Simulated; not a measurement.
# B on Au(100): change of the work function, part 4 of 5

Wanted: Δφ(θ) for B/Au(100), starting from the top site.

unnamed code; plane-wave DFT, PBE, unnamed-code PAW (the session's first sound run).

So far, work function, upper face (eV): step 2 (the clean slab) 5.09; step 3 (17 atoms, coverage 0.25 ML, cell 2x2) 5.19; step 4 (18 atoms, coverage 0.5 ML, cell 2x2) 5.36; step 5 (5 atoms, coverage 1 ML, cell 1x1) 5.86.

### 7. The 0.25 ML cell at another level of theory, cutoff 500 eV, functional r2SCAN

This step: plane-wave DFT, r2SCAN, unnamed-code PAW (unnamed code).

System of this step: BAu16 (B/Au(100)). The cell holds 17 atoms: 16 Au and 1 B. Cell: a = 5.770 Å, b = 5.770 Å, c = 26.513 Å, α = 90.0°, β = 90.0°, γ = 90.0°. Vacuum lies along c.

The geometry is kept and the functional is r2SCAN; other changes against the main runs: cutoff 420 → 500.

Input file input.yaml:

```yaml
crystal:
  lattice:
    - [5.7699913344, 0.0, 0.0]
    - [0.0, 5.7699913344, 0.0]
    - [0.0, 0.0, 26.5126724124]
  atoms:
    - { symbol: Au, position: [0.25, 0.25, 0.3394603101] }
    - { symbol: Au, position: [0.0, 0.0, 0.4164046471] }
    - { symbol: Au, position: [0.2489286415, 0.2489286415, 0.497132334] }
    - { symbol: Au, position: [0.0, 0.0, 0.5818686082] }
    - { symbol: Au, position: [0.25, 0.75, 0.3394603101] }
    - { symbol: Au, position: [0.0, 0.5, 0.4164046471] }
    - { symbol: Au, position: [0.2489286415, 0.7510713585, 0.497132334] }
    - { symbol: Au, position: [0.0, 0.5, 0.5774396749] }
    - { symbol: Au, position: [0.75, 0.25, 0.3394603101] }
    - { symbol: Au, position: [0.5, 0.0, 0.4164046471] }
    - { symbol: Au, position: [0.7510713585, 0.2489286415, 0.497132334] }
    - { symbol: Au, position: [0.5, 0.0, 0.5774396749] }
    - { symbol: Au, position: [0.75, 0.75, 0.3394603101] }
    - { symbol: Au, position: [0.5, 0.5, 0.4164046471] }
    - { symbol: Au, position: [0.7510713585, 0.7510713585, 0.497132334] }
    - { symbol: Au, position: [0.5, 0.5, 0.576347341] }
    - { symbol: B, position: [0.0, 0.0, 0.6549333447] }
kpoints:
  mp_grid: { grid: [5, 5, 1] }
hamiltonian:
  xc: r2scan
scf:
  occupations: { method: fermi_dirac, width: 0.1 }
  convergence: { dr2_threshold: 1.0e-08 }
efield:
  axis: 3
  dipole_correction: true
  ramp_position: 0.97
  ramp_width: 0.06
output:
  write_potential: true
  write_density: true
  volumetric_format: npy
```

Started as:

```console
> dft run input.yaml --threads 4 --pin off --max-ram 12288MiB --backend cpu --events-out ev --progress --plain --runs-dir out
```

Numbers of over 12 decimals in the logs are rounded to 6 here.

What it wrote:

```text
[...]
Crystal: 17 atoms, lattice volume = 882.681 Å³
Basis set: ecut = 500 eV, 22501 PW (Γ), exchange–correlation on 180×180×800 points (64 copies of the dense FFT grid, shifted against one another)
Bands: 185, of which v1, the nominal top of the filled ones, is band 154 counted from 1 (153 counted from 0)
Symmetry: 8 space group operations
[...]
k-points: 6 of 25
[...]
SCF iter   1: F=—  HF=-210765.031077 eV  |F-HF|=—  |Δ(HF+E_count)|=         —  Δρ=9.35e-3  dr2=1.69e0  dr2_τ=7.39e-2  ethr=1.77e-3  p=-0.164 e·Å  D=-3.37e-2 V/Å  ΔV_dip=0.89 eV  dr2_dipole=4.55e-1  V_vac-E_F(+/−)=5.75/4.85 eV  ⟨swp⟩=8.7  Hψ=4669  notcnv=0  defer=43
[...]
SCF iter  14: F=-210764.906989 eV  HF=-210764.906989 eV  |F-HF|=1.60e-9  |Δ(HF+E_count)|=   1.11e-9  Δρ=2.10e-7  dr2=2.06e-9  dr2_τ=4.60e-11  ethr=1.00e-12  p=-0.031 e·Å  D=-6.31e-3 V/Å  ΔV_dip=0.17 eV  dr2_dipole=2.84e-11  V_vac-E_F(+/−)=5.24/5.07 eV  ⟨swp⟩=8.0  Hψ=2889  notcnv=0
SCF 1 converged in 14 iterations: F = -210764.906989 eV  dr2 = 2.06e-9
[...]
SCF converged after 14 iterations
an eigenvalue changed by more than its tolerance at an iteration that met the thresholds in force, so the SCF went on 2 times, its first undamped step at iteration 11: the last check found none over its tolerance
Free energy (F): -210764.906989 eV
[...]
Internal energy: -210764.684061 eV  (E = F + TS)
E sigma→0 (E₀):  -210764.795525 eV
Entropy (-TS):   -0.222929 eV (-13.113 meV/atom)
Fermi energy:    2.902176 eV
Dipole field:    D = -0.006315 V/Å  (p = -0.030806 e·Å, saw-weighted, corrected)
Work function:   Φ+ = 5.2362 eV   Φ− = 5.0688 eV
[...]
--- Band table (eV; the first three rows and the last of 6) ---
  k-point 0: bands = [... 150 lower, 2.6318, 2.6465, 2.6803, 2.7856, 2.7856, 3.1067, 3.1097, 3.8450, ... 27 higher]
  k-point 1: bands = [... 150 lower, 2.7511, 2.8074, 2.8996, 2.9203, 3.1250, 3.5366, 4.2478, 4.3827, ... 27 higher]
  k-point 2: bands = [... 150 lower, 1.8834, 3.2559, 3.3278, 3.4159, 3.7624, 3.8336, 4.1681, 4.1885, ... 27 higher]
  k-point 5: bands = [... 150 lower, 1.1754, 1.2790, 1.8732, 2.0650, 2.7346, 2.7818, 3.5757, 4.1239, ... 27 higher]
```

The job ended after 2.3 min (4 threads of Arm Neoverse V1, shared host; peak memory 5.2 GiB).

Reading the cycles: dr2 is the Hartree energy of the density residual (eV), the measure of convergence; HF is the Harris–Foulkes estimate of the energy, which meets the free energy F at convergence.

Numbers from this step:

```yaml
energy_at_zero_smearing: -210764.7955 eV
work_function_upper_face: 5.236 eV
work_function_lower_face: 5.069 eV
dipole_along_the_normal: -0.03081 e·Å
step_between_the_vacuum_levels: 0.1674 eV
```

The work function comes to 5.24 eV, +0.05 eV from the first level.

### 8. The 0.25 ML cell at another level of theory, cutoff 750 eV, functional PBE

This step: plane-wave DFT, PBE, JTH PAW (unnamed code).

The geometry is kept and the functional is PBE; other changes against the main runs: JTH PAW files and cutoff 420 → 750.

Edit input.yaml of step 7 so:

```diff
@@ -26,3 +26,4 @@
 hamiltonian:
-  xc: r2scan
+  xc: pbe
+  pseudopotentials: { kind: paw, source: jth }
 scf:
```

What it wrote:

```text
Warning: <dir> the checks of this Au dataset prove no rule for summing its radial tables, as where they were carried onto another mesh than they were made on, and Gregory's rule is taken, under which a leading mesh point left out moves its sums only by what lay on the interval it spanned. That does not make them correct, and they differ from Quantum ESPRESSO's on this file; a re-export a fraction of a mesh step off can move them. hamiltonian.pseudopotentials.radial_quadrature: simpson_from_first_knot sums it by `pw.x`'s rule; on a PAW file no value gives `pw.x`'s numbers. What more to know: hamiltonian.pseudopotentials.radial_quadrature, in the input reference
Warning: <dir> the checks of this B dataset prove no rule for summing its radial tables, as where they were carried onto another mesh than they were made on, and Gregory's rule is taken, under which a leading mesh point left out moves its sums only by what lay on the interval it spanned. That does not make them correct, and they differ from Quantum ESPRESSO's on this file; a re-export a fraction of a mesh step off can move them. hamiltonian.pseudopotentials.radial_quadrature: simpson_from_first_knot sums it by `pw.x`'s rule; on a PAW file no value gives `pw.x`'s numbers. What more to know: hamiltonian.pseudopotentials.radial_quadrature, in the input reference
[...]
Crystal: 17 atoms, lattice volume = 882.681 Å³
Basis set: ecut = 750 eV, 41203 PW (Γ)
Bands: 108, of which v1, the nominal top of the filled ones, is band 90 counted from 1 (89 counted from 0)
Symmetry: 8 space group operations
[...]
k-points: 6 of 25
[...]
SCF iter   1: F=—  HF=-168892.412623 eV  |F-HF|=—  |Δ(HF+E_count)|=         —  Δρ=3.90e-2  dr2=2.30e1  ethr=3.10e-3  p=0.000 e·Å  D=6.28e-9 V/Å  ΔV_dip=-0.00 eV  dr2_dipole=8.27e-1  V_vac-E_F(+/−)=4.33/4.33 eV  ⟨swp⟩=13.5  Hψ=5196  notcnv=0  defer=6
[...]
SCF iter  11: F=-168887.492503 eV  HF=-168887.492503 eV  |F-HF|=1.57e-9  |Δ(HF+E_count)|=   1.47e-8  Δρ=5.77e-7  dr2=5.23e-9  ethr=5.59e-12  p=-0.023 e·Å  D=-4.70e-3 V/Å  ΔV_dip=0.12 eV  dr2_dipole=7.59e-11  V_vac-E_F(+/−)=5.19/5.07 eV  ⟨swp⟩=18.7  Hψ=2574  notcnv=0
SCF 1 converged in 11 iterations: F = -168887.492503 eV  dr2 = 5.23e-9
[...]
SCF converged after 11 iterations
Free energy (F): -168887.492503 eV
[...]
Internal energy: -168887.258067 eV  (E = F + TS)
E sigma→0 (E₀):  -168887.375285 eV
Entropy (-TS):   -0.234435 eV (-13.790 meV/atom)
Fermi energy:    1.553347 eV
Dipole field:    D = -0.004693 V/Å  (p = -0.022892 e·Å, saw-weighted, corrected)
Work function:   Φ+ = 5.1896 eV   Φ− = 5.0652 eV
[...]
--- Band table (eV; the first three rows and the last of 6) ---
  k-point 0: bands = [... 86 lower, 1.2348, 1.2807, 1.3217, 1.4564, 1.4564, 1.7087, 1.7095, 2.4410, ... 14 higher]
  k-point 1: bands = [... 86 lower, 1.3858, 1.4601, 1.5556, 1.5782, 1.7341, 2.1182, 2.8171, 2.9252, ... 14 higher]
  k-point 2: bands = [... 86 lower, 0.6049, 1.8926, 1.9731, 2.0447, 2.3622, 2.4357, 2.7486, 2.7752, ... 14 higher]
  k-point 5: bands = [... 86 lower, -0.0278, 0.0711, 0.6104, 0.8045, 1.4279, 1.4619, 2.2129, 2.7170, ... 14 higher]
```

Wall time 81 s (4 threads); peak memory 5 GiB.

This step gave:

```yaml
energy_at_zero_smearing: -168887.3753 eV
work_function_upper_face: 5.190 eV
work_function_lower_face: 5.065 eV
dipole_along_the_normal: -0.02289 e·Å
step_between_the_vacuum_levels: 0.1244 eV
```

The work function comes to 5.19 eV, +0.00 eV from the first level.

### 9. The 0.25 ML cell at another level of theory, cutoff 420 eV, functional LDA

This step: plane-wave DFT, LDA, unnamed-code PAW (unnamed code).

The geometry is kept and the functional is LDA.

Edit input.yaml of step 8 so:

```diff
@@ -26,4 +26,3 @@
 hamiltonian:
-  xc: pbe
-  pseudopotentials: { kind: paw, source: jth }
+  xc: lda
 scf:
```

What it wrote:

```text
[...]
Crystal: 17 atoms, lattice volume = 882.681 Å³
Basis set: ecut = 420 eV, 17349 PW (Γ)
Bands: 185, of which v1, the nominal top of the filled ones, is band 154 counted from 1 (153 counted from 0)
Symmetry: 8 space group operations
[...]
k-points: 6 of 25
[...]
k-point 0: bands = [... 150 lower, 2.2721, 2.3310, 2.3774, 2.5273, 2.5273, 2.7562, 2.7564, 3.5007, ... 27 higher]
  k-point 1: bands = [... 150 lower, 2.4254, 2.5182, 2.6095, 2.6408, 2.7921, 3.1610, 3.8703, 3.9579, ... 27 higher]
  k-point 2: bands = [... 150 lower, 1.6747, 2.9462, 3.0318, 3.0949, 3.4137, 3.4781, 3.7908, 3.8138, ... 27 higher]
  k-point 5: bands = [... 150 lower, 1.0529, 1.1691, 1.6736, 1.8816, 2.4884, 2.5091, 3.2468, 3.7626, ... 27 higher]
[key lines of the parts left out:]
SCF converged after 10 iterations
Free energy (F): -205979.182801 eV
Fermi energy:    2.605480 eV
Dipole field:    D = 0.001813 V/Å  (p = 0.008845 e·Å, saw-weighted, corrected)
Work function:   Φ+ = 5.4371 eV   Φ− = 5.4852 eV
```

Elapsed: 50 s, on 4 threads; peak memory 3.2 GiB; 3.3 min of CPU time.

The work function comes to 5.44 eV, +0.25 eV from the first level.

### 10. The series together

Times are for 4 threads of Arm Neoverse V1, shared host. The runs compared:

```tsv
no.	functional	work function, upper face (eV)	dipole along the normal (e·Å)	time	memory (GiB)
1	r2scan	5.236	-0.03081	2.3 min	5.2
2	pbe	5.190	-0.02289	81 s	5.0
3	lda	5.437	0.008845	50 s	3.2
```

### 11. The same run with other settings

This step: plane-wave DFT, PBE, unnamed-code PAW (unnamed code).

System of this step: BAu4 (B/Au(100)). The cell holds 5 atoms: 4 Au and 1 B. Its edges and angles: a = 2.885 Å, b = 2.885 Å, c = 26.513 Å, α = 90.0°, β = 90.0°, γ = 90.0°. Vacuum lies along c.

A run with a changed input: it repeats the earlier run at 1 ML with scf.mixing.preconditioner to none, scf.occupations.method from fermi_dirac to cold and scf.occupations.width from 0.1 to 0.001.

Input file input.yaml:

```yaml
crystal:
  lattice:
    - [2.8849956672, 0.0, 0.0]
    - [0.0, 2.8849956672, 0.0]
    - [0.0, 0.0, 26.5126724124]
  atoms:
    - { symbol: Au, position: [0.5, 0.5, 0.3394603101] }
    - { symbol: Au, position: [0.0, 0.0, 0.4164046471] }
    - { symbol: Au, position: [0.5, 0.5, 0.4974589754] }
    - { symbol: Au, position: [0.0, 0.0, 0.5775605029] }
    - { symbol: B, position: [0.0, 0.0, 0.6605396899] }
kpoints:
  mp_grid: { grid: [10, 10, 1] }
hamiltonian:
  xc: pbe
scf:
  occupations: { method: cold, width: 0.001 }
  convergence: { dr2_threshold: 1.0e-08 }
  mixing: { preconditioner: none }
efield:
  axis: 3
  dipole_correction: true
  ramp_position: 0.97
  ramp_width: 0.06
relax:
  f_tol: 0.02
  max_steps: 60
  constraints: [{ sites: [0, 1] }]
output:
  bader: true
  write_potential: true
  write_density: true
  volumetric_format: npy
```

What it wrote:

```text
[...]
Crystal: 5 atoms, lattice volume = 220.670 Å³
Basis set: ecut = 420 eV, 4293 PW (Γ), exchange–correlation on 40×40×360 points (8 copies of the dense FFT grid, shifted against one another)
Bands: 48, of which v1, the nominal top of the filled ones, is band 40 counted from 1 (39 counted from 0)
Symmetry: 8 space group operations
[...]
k-points: 21 of 100
[...]
SCF iter   1: F=—  HF=-52749.006739 eV  |F-HF|=—  |Δ(HF+E_count)|=         —  Δρ=4.19e-3  dr2=3.82e-1  ethr=1.77e-3  p=-0.049 e·Å  D=-3.98e-2 V/Å  ΔV_dip=1.06 eV  dr2_dipole=2.14e-2  V_vac-E_F(+/−)=5.75/4.69 eV  ⟨swp⟩=8.7  Hψ=4296  notcnv=0
[...]
SCF iter  16: F=-52748.992066 eV  HF=-52748.992066 eV  |F-HF|=3.39e-9  |Δ(HF+E_count)|=   1.94e-9  S|Δr|=   3.76e-7  Δρ=1.80e-7  dr2=1.03e-9  ethr=1.00e-12  p=-0.032 e·Å  D=-2.65e-2 V/Å  ΔV_dip=0.70 eV  dr2_dipole=1.69e-10  V_vac-E_F(+/−)=5.67/4.97 eV  ⟨swp⟩=6.8  Hψ=5992  notcnv=0
SCF 1 converged in 16 iterations: F = -52748.992066 eV  dr2 = 1.03e-9
[...]
relax step   1: F+E_penalty+E_count = -52748.99206618 eV  Δ(F+E_penalty+E_count) = +0.000e0 eV  max|allowed force component| = 1.391e0 eV/Å  Δτ_max = 0.0000 Å  (16 SCF iters, accepted)
[...]
SCF iter  12: F=-52749.106562 eV  HF=-52749.106562 eV  |F-HF|=2.34e-9  |Δ(HF+E_count)|=  8.08e-10  S|Δr|=    0.00e0  Δρ=1.96e-6  dr2=5.70e-9  ethr=1.27e-11  p=-0.037 e·Å  D=-3.01e-2 V/Å  ΔV_dip=0.80 eV  dr2_dipole=8.15e-10  V_vac-E_F(+/−)=5.83/5.04 eV  ⟨swp⟩=8.3  Hψ=7275  notcnv=0
SCF 2 converged in 12 iterations: F = -52749.106562 eV  dr2 = 5.70e-9
relax step   2: F+E_penalty+E_count = -52749.10656239 eV  Δ(F+E_penalty+E_count) = -1.145e-1 eV  max|allowed force component| = 5.487e-1 eV/Å  Δτ_max = 0.1502 Å  (12 SCF iters, accepted)
SCF iter   1: F=—  HF=-52749.147207 eV  |F-HF|=—  |Δ(HF+E_count)|=         —  Δρ=6.89e-3  dr2=2.67e-1  ethr=2.32e-3  p=-0.037 e·Å  D=-3.01e-2 V/Å  ΔV_dip=0.80 eV  dr2_dipole=4.48e-2  V_vac-E_F(+/−)=5.83/5.03 eV  ⟨swp⟩=3.9  Hψ=2380  notcnv=0  defer=48
[...]
SCF iter  14: F=-52749.126638 eV  HF=-52749.126638 eV  |F-HF|=3.78e-10  |Δ(HF+E_count)|=  4.66e-10  S|Δr|=    0.00e0  Δρ=6.60e-7  dr2=9.59e-10  ethr=1.27e-11  p=-0.037 e·Å  D=-3.01e-2 V/Å  ΔV_dip=0.80 eV  dr2_dipole=1.81e-10  V_vac-E_F(+/−)=5.78/4.99 eV  ⟨swp⟩=9.2  Hψ=6140  notcnv=0
SCF 3 converged in 14 iterations: F = -52749.126638 eV  dr2 = 9.59e-10
relax step   3: F+E_penalty+E_count = -52749.12663815 eV  Δ(F+E_penalty+E_count) = -2.008e-2 eV  max|allowed force component| = 3.618e-1 eV/Å  Δτ_max = 0.1700 Å  (14 SCF iters, accepted)
SCF iter   1: F=—  HF=-52749.135271 eV  |F-HF|=—  |Δ(HF+E_count)|=         —  Δρ=2.10e-3  dr2=3.07e-2  ethr=3.10e-4  p=-0.037 e·Å  D=-3.01e-2 V/Å  ΔV_dip=0.80 eV  dr2_dipole=8.02e-3  V_vac-E_F(+/−)=5.78/4.98 eV  ⟨swp⟩=3.9  Hψ=2130  notcnv=0  defer=53
[...]
SCF iter  23: F=-52749.132905 eV  HF=-52749.132905 eV  |F-HF|=2.55e-9  |Δ(HF+E_count)|=   1.18e-9  S|Δr|=    0.00e0  Δρ=4.24e-7  dr2=2.09e-9  ethr=1.27e-11  p=-0.037 e·Å  D=-3.03e-2 V/Å  ΔV_dip=0.80 eV  dr2_dipole=8.73e-10  V_vac-E_F(+/−)=5.79/4.99 eV  ⟨swp⟩=7.4  Hψ=6160  notcnv=0
SCF 4 converged in 23 iterations: F = -52749.132905 eV  dr2 = 2.09e-9
relax step   4: F+E_penalty+E_count = -52749.13290472 eV  Δ(F+E_penalty+E_count) = -6.267e-3 eV  max|allowed force component| = 2.028e-3 eV/Å  Δτ_max = 0.0531 Å  (23 SCF iters, accepted)
[...]
WARN: The input density's exchange-correlation potential varies sharply where the density is thin. Do not read a vacuum level from v_tot or v_xc, or from such a field of the output density. On a cell that repeats whose density bears no net charge and no dipole along the vacuum's axis use v_es (v_loc + v_h of the components); under efield.dipole_correction with no amplitude use v_es + v_field, which holds any external [...]
SCF converged after 23 iterations
Stability not checked: this state was not tested for a lower state beside it, because cold or Methfessel-Paxton smearing, or corrected tetrahedra, fill the levels in a way that the test cannot read (fill_not_monotonic; see scf.lower_state_search)
Free energy (F): -52749.132905 eV
[...]
Internal energy: -52749.132883 eV  (E = F + TS)
E sigma→0 (E₀):  -52749.132897 eV
Entropy (-TS):   -0.000022 eV (-0.004 meV/atom)
Fermi energy:    3.255560 eV
Step filling:    the computed levels leave a gap of 0.0011 eV = 1.1 smearing widths at the electron count; against every level under it full and every level over it empty, smearing changes F+E_penalty+E_count by -2.40e-3 meV and its σ→0 estimate by +4.92e-3 meV
Dipole field:    D = -0.030247 V/Å  (p = -0.036886 e·Å, saw-weighted, corrected)
Work function:   Φ+ = 5.7895 eV   Φ− = 4.9876 eV
[...]
--- Forces (eV/Å), atoms counted from 1 ---
  atom   1  Au    -0.00000000     0.00000000    -0.33080447
  atom   2  Au     0.00000000     0.00000000     0.33491377
  atom   3  Au    -0.00000000     0.00000000    -0.00154743
  atom   4  Au    -0.00000000    -0.00000000    -0.00202840
  atom   5  B     -0.00000000    -0.00000000    -0.00054174
  max |Σ_I F_I| component: 8.27e-6 eV/Å
--- Band table (eV; the first three rows and the last of 21) ---
  k-point 0: bands = [... 36 lower, 0.8751, 1.2616, 1.2616, 1.2691, 2.0713, 3.9305, 7.8514, 7.8514, ... 4 higher]
  k-point 1: bands = [... 36 lower, 0.7329, 1.1330, 1.1577, 1.3217, 2.3972, 4.4673, 7.2024, 7.9205, ... 4 higher]
  k-point 2: bands = [... 36 lower, 0.5638, 1.0247, 1.3241, 1.4048, 3.1034, 5.5296, 5.8758, 8.1041, ... 4 higher]
  k-point 20: bands = [... 36 lower, 2.4377, 3.4372, 3.4372, 5.7401, 5.7401, 6.0801, 7.9059, 7.9059, ... 4 higher]
--- Relaxed structure (4 steps of the walk, 4 accepted, 0 SCFs on fresh bases) ---
  F+E_penalty+E_count = -52749.13290472 eV   max|allowed force component| = 2.028e-3 eV/Å
  atoms:
    - { symbol: Au, position: [0.5, 0.5, 0.339460] }
    - { symbol: Au, position: [0.0, 0.0, 0.416405] }
    - { symbol: Au, position: [0.5, 0.5, 0.497018] }
    - { symbol: Au, position: [6.31416910207273e-18, 0.0, 0.581097] }
    - { symbol: B, position: [-6.464811566166224e-18, 0.0, 0.656919] }
--- Bader charges: 5 sites ---
  site symbol  charge [e]  shift [e]
     0     Au     -0.0339     0.0000
     1     Au      0.0396     0.0000
     2     Au     -0.0544     0.0000
     3     Au     -0.2197     0.0034
     4      B      0.2684     0.0034
  estimated error of the sums over rays = 2.9e-4 e
```

Elapsed: 36 s, on 4 threads; peak memory 0.58 GiB.

The steps of the relaxation:

```tsv
step	energy less that of the first step (eV)	largest force component (eV/Å)
1	0.0000	1.3913
2	-0.1145	0.5487
3	-0.1346	0.3618
4	-0.1408	0.0020
```

Forces are held to the 8 operations that the run works with; a distortion that breaks them can't arise in this run.

The atoms that moved most (Å):

```tsv
atom	dx	dy	dz	length
B5	0.000	0.000	-0.096	0.096
Au4	0.000	0.000	0.094	0.094
Au3	0.000	0.000	-0.012	0.012
```

The relaxed structure:

```xyz
5
Lattice="2.8850 0.0000 0.0000 0.0000 2.8850 0.0000 0.0000 0.0000 26.5127" Properties=species:S:1:pos:R:3
Au    1.4425    1.4425    9.0000
Au    0.0000    0.0000   11.0400
Au    1.4425    1.4425   13.1773
Au    0.0000    0.0000   15.4064
B     0.0000    0.0000   17.4167
```

Numbers from this step:

* work function, upper face: 5.789 eV
* work function, lower face: 4.988 eV
* dipole along the normal: -0.03689 e·Å
* step between the vacuum levels: 0.8019 eV

```tsv
quantity	this run	earlier run	difference
work function, upper face (eV)	5.789	5.861	-0.072
work function, lower face (eV)	4.988	5.070	-0.082
dipole along the normal (e·Å)	-0.03689	-0.03639	-5.0e-4
```

What moves beyond 0.01 in its unit (for the dipole 0.5 % and 5e-5 e·Å): work function, lower face (-0.0824 eV), work function, upper face (-0.0716 eV) and dipole along the normal (-0.000497 e·Å).

(Continued in part 5 of 5.)

[Logs are printed without paths, hosts, clocks, repeated set-up lines and the standing remarks that a program may print on its own settings, such as how far it seeks lower states.]

[Hosts, paths, dates, database ids (printed as entryN), source tags and the programs' standing remarks are cut or masked in the printed files.]

[Maps of the electrostatic potential energy from the unnamed code leave out the sawtooth potential of an applied field or a dipole correction, so their vacuum need not be flat; planar profiles and work functions include it.]
